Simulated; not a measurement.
# Vacuum-level step and interlayer charge in an AA-stacked Zr₂COS bilayer

A Zr₂COS sheet carries oxygen on one face and sulfur on the other, so it has a built-in dipole and two different work functions. Stacking two such sheets the same way up should enlarge the difference and narrow any gap, which matters for choosing contacts or for separating electrons from holes. How large is the step of one sheet, what step and gap should two sheets have, and how much charge must pass between them to account for a full calculation? The first attempt below contains an error, which is found and corrected further on.

The compound is treated as hypothetical: its cells were built from a structure type and relaxed.

| quantity | symbol | value | unit | origin |
| --- | --- | --- | --- | --- |
| dipole of a cell of the monolayer along the upward normal | $p$ | 0.07750 | e Å | computed [1] |
| area of its cell | $A$ | 9.785 | Å² | computed [1] |
| distance between its outer atomic planes | $t$ | 5.224 | Å | computed [1] |
| sheets in the stack | $n$ | 2 | – | from the cell |
| distance between the mid-planes of neighbouring sheets | $d$ | 7.474 | Å | computed [2] |
| dipole per unit field of the monolayer's cell, small fields | $\alpha$ | 0.3597 | e Å²/V | computed [3] |
| computed step of the stack | $\Delta_n^{ref}$ | −1.872 | eV | computed [2] |
| area of the stack's cell | $A_s$ | 9.663 | Å² | computed [2] |

[1] Computed: unnamed code, plane-wave DFT, PBE-D3(BJ), built-in PAW.

[2] Computed: unnamed code, plane-wave DFT, LDA, built-in PAW.

[3] Computed: unnamed code, plane-wave DFT, PBE-D3(BJ), built-in PAW; response to a field along the normal, atoms held.

Constants: $\varepsilon_0$ = 8.8542×10⁻¹² F/m; $e$ = 1.6022×10⁻¹⁹ C; $c$ = 2.9979×10⁸ m/s.

## The potential across one sheet

Let $\bar\rho(z)$ be the charge density averaged over the plane of one layer, with $z$ upward. Poisson's equation is

$$\frac{d^2\phi}{dz^2}=-\frac{\bar\rho(z)}{\varepsilon_0}.$$

With no applied field, the field $E=-d\phi/dz$ vanishes far below this layer. One integration gives

$$E(z)=\frac{1}{\varepsilon_0}\int_{-\infty}^{z}\bar\rho(z')\,dz'.$$

The layer is neutral, so $E$ vanishes above it too. The second integration is done by parts; the boundary term $zE$ is zero at both ends:

$$\phi(+\infty)-\phi(-\infty)=-\int E\,dz=\int z\,\frac{dE}{dz}\,dz=\frac{1}{\varepsilon_0}\int z\,\bar\rho\,dz=\frac{p}{\varepsilon_0A},$$

where $p=A\int z\bar\rho\,dz$ is the dipole of a cell. This is the Helmholtz relation.

For lengths in Å and charges in $e$, the vacuum permittivity becomes

$$\tilde\varepsilon_0=\frac{8.8542\times10^{-12}}{1.6022\times10^{-19}}\times10^{-10}=0.005526\ e/(\mathrm{V\,Å}).$$

The potential rises on the way up, and one elementary charge turns volts into electronvolts. The vacuum level above less that below is therefore

$$\Delta_1=\frac{0.07750}{0.005526\times9.785}=1.433\ \mathrm{eV}.$$

## A check with the force on an electron

The dipole points up, so its positive end is the upper face. Inside the layer the mean field due to this dipole points down, and the force on an electron points up. An electron carried upward through the layer is helped along and loses potential energy. The vacuum level must be higher at the negative end, below the layer, yet the result puts it higher above.

The size is right, but the sign belongs to the electrostatic potential. An electron has charge $-e$ and energy $-e\phi$, so

$$\Delta_1=-\frac{e\,p}{\varepsilon_0A}=-\frac{0.07750}{0.005526\times9.785}=-1.433\ \mathrm{eV}.$$

In debye, with $1\ \mathrm{D}=10^{-21}/c$ C m and $c$ in m/s, the dipole is

$$p_D=0.07750\times(1.6022\times10^{-19})\times10^{-10}\times(2.9979\times10^{8})\times10^{21}=0.372\ \mathrm{D}.$$

Spread over the distance between the outer atomic planes, the step corresponds to a mean field of

$$F_{in}=\frac{1.433}{5.224}\times10=2.74\ \mathrm{V/nm},$$

the factor 10 converting V/Å to V/nm.

## Two sheets

The plane-averaged field outside each sheet is zero, so neither dipole polarises the other. If each sheet also keeps its own charge density, the steps add:

$$\Delta_n=2\times(-1.433)=-2.866\ \mathrm{eV}.$$

The bands of the upper sheet ride on the step made by the lower one and lie 1.433 eV deeper. The highest filled states then belong to the lower sheet and the lowest empty states to the upper. With $E_1$ the gap of a single sheet, the expected gap is

$$E_2=E_1-1.433\ \mathrm{eV}.$$

If $E_1$ is smaller than 1.433 eV, no gap is left, and electrons pass from the lower sheet to the upper. That is the case here: in the full calculation with PBE-D3(BJ) a single sheet has no gap at all, its filled and empty bands overlapping by about 0.2 eV. Two sheets should therefore have no gap either, and simple addition would make the overlap about 1.6 eV.

## The charge that would explain the missing step

Let electrons of total charge $-q$ per cell move up, and place the charges $+q$ and $-q$ on the two mid-planes. Between them the field is $E_0=q/(\varepsilon_0A)$, upward; outside it is zero. The unscreened rise in electron energy is $eE_0d$.

Each sheet has the field $E_0$ on one side and none on the other, so it responds to the mean, $E_0/2$, with a dipole $\alpha E_0/2$. The two induced dipoles together lower the electron energy by $e\alpha E_0/(\varepsilon_0A)$. The net rise is

$$\Delta_n^{ref}-\Delta_n=\frac{e\,q}{\varepsilon_0A}\,(d-\ell),\qquad \ell=\frac{\alpha}{\varepsilon_0A}.$$

The screening length and the screened spacing are

$$\ell=\frac{0.3597}{0.005526\times9.785}=6.652\ \mathrm{Å},$$

$$d_{eff}=7.474-6.652=0.822\ \mathrm{Å}.$$

The missing step is $-1.872-(-2.866)=0.994$ eV, which gives

$$q=\frac{0.994\times0.005526\times9.785}{0.822}=0.0654\ e$$

per cell. As a sheet density this is

$$n_s=\frac{0.0654}{9.785}\times10^{16}=6.68\times10^{13}\ \mathrm{cm^{-2}}.$$

| step | symbol | value | unit |
| --- | --- | --- | --- |
| vacuum permittivity in e/(V Å) | $\tilde\varepsilon_0$ | 0.005526 | e/(V Å) |
| vacuum level above less below, one sheet | $\Delta_1$ | −1.433 | eV |
| the dipole in debye | $p_D$ | 0.372 | D |
| mean field that the step would mean over the atoms' span | $F_{in}$ | 2.74 | V/nm |
| step of the stack if the sheets add | $\Delta_n$ | −2.866 | eV |
| screening length | $\ell$ | 6.652 | Å |
| screened spacing | $d_{eff}$ | 0.822 | Å |
| electrons a cell that have moved to the upper side of each gap, from the missing step | $q$ | 0.0654 | e |
| as a sheet density | $n_s$ | 6.68×10¹³ | cm⁻² |

| quantity | estimate | reference | unit | estimate less reference |
| --- | --- | --- | --- | --- |
| vacuum step of the stack | −2.866 | −1.872 (a) | eV | −0.994 (−53 %) |

(a) Full calculation, as in [2].

## What the miss says

The reference is itself a computed value, from density-functional theory in the local density approximation (LDA). Simple addition overstates the size of its step by 0.994 eV. The single-sheet step tests nothing, since the Helmholtz relation is an identity of the calculation; the test is of additivity.

Charge transfer has the right sign, and nothing blocks it, since a single sheet has no gap. If its field is confined to the space between the sheets, it lifts the upper sheet's bands by about as much as the vacuum level above them. The offset between the sheets then shrinks from 1.433 eV to about 0.4 eV. It need not vanish, because filling the bands costs energy. The full calculation of the stack agrees in direction: its bands overlap by about 0.9 eV, less than the 1.6 eV that addition would give. This does not separate transfer from charge rearranged where the unlike faces meet, which may supply part of the miss.

The change of functional also enters, because the single-sheet dipole comes from PBE-D3(BJ). The smaller LDA cell would, at fixed dipole, deepen the estimate by only about 0.04 eV and widen the miss. The dipole itself would have to be about a third smaller in LDA to remove the miss without any charge transfer.

The value of $q$ is inferred from the miss and is much less certain than its digits suggest. It varies as $1/d_{eff}$, and $d_{eff}$ is a small difference between two long lengths taken from different functionals: an error of 0.1 Å in either changes $q$ by about an eighth. The strength of the field is a lesser worry: each sheet feels a mean field of about 0.6 V/Å, and the computed response stays linear up to about 0.5 V/Å. Several hundredths of an electron per cell is a fair reading.

## Where the formula holds

Addition of steps holds for clean, neutral sheets much wider than their spacing, coupled weakly enough that each keeps its own density and bands. The staircase must also leave a gap well above the thermal energy, about 0.03 eV at room temperature. Here that condition fails already for one sheet, so the addition of steps could serve only as a starting point. Semilocal functionals usually make gaps too small, so a real stack may keep more of its staircase than this calculation does.

Once the gap closes, or heating or doping supplies mobile carriers, band filling and Poisson's equation must be solved together. In the plate model, $10^{13}$ electrons per cm² moved between the sheets already change the step by 0.1 to 0.2 eV. Under strong coupling the bands no longer belong to separate sheets, and the bilayer has to be calculated as one system. At the edges of small flakes, fringing fields replace the zero outside field.

Wall times in the study that this comes from, which may hold more runs than are used here (Zr2CSO, k-mesh 18×18×1, cutoff 420 eV), on shared hosts:

| run | level | atoms | hardware | runs | wall time |
| --- | --- | --- | --- | --- | --- |
| SCF, bands and DOS | LDA | 10 | 4 threads of Intel Xeon Platinum 8488C (Sapphire Rapids) | 1 | 37 s |
| SCF, bands and DOS | PBE-D3(BJ) | 5 | 4 threads of Arm Neoverse V2 | 2 | 18 to 19 s each |
| SCF and bands | PBE-D3(BJ) | 5 | 4 threads of Arm Neoverse V2 | 3 | 9.6 to 10 s each |
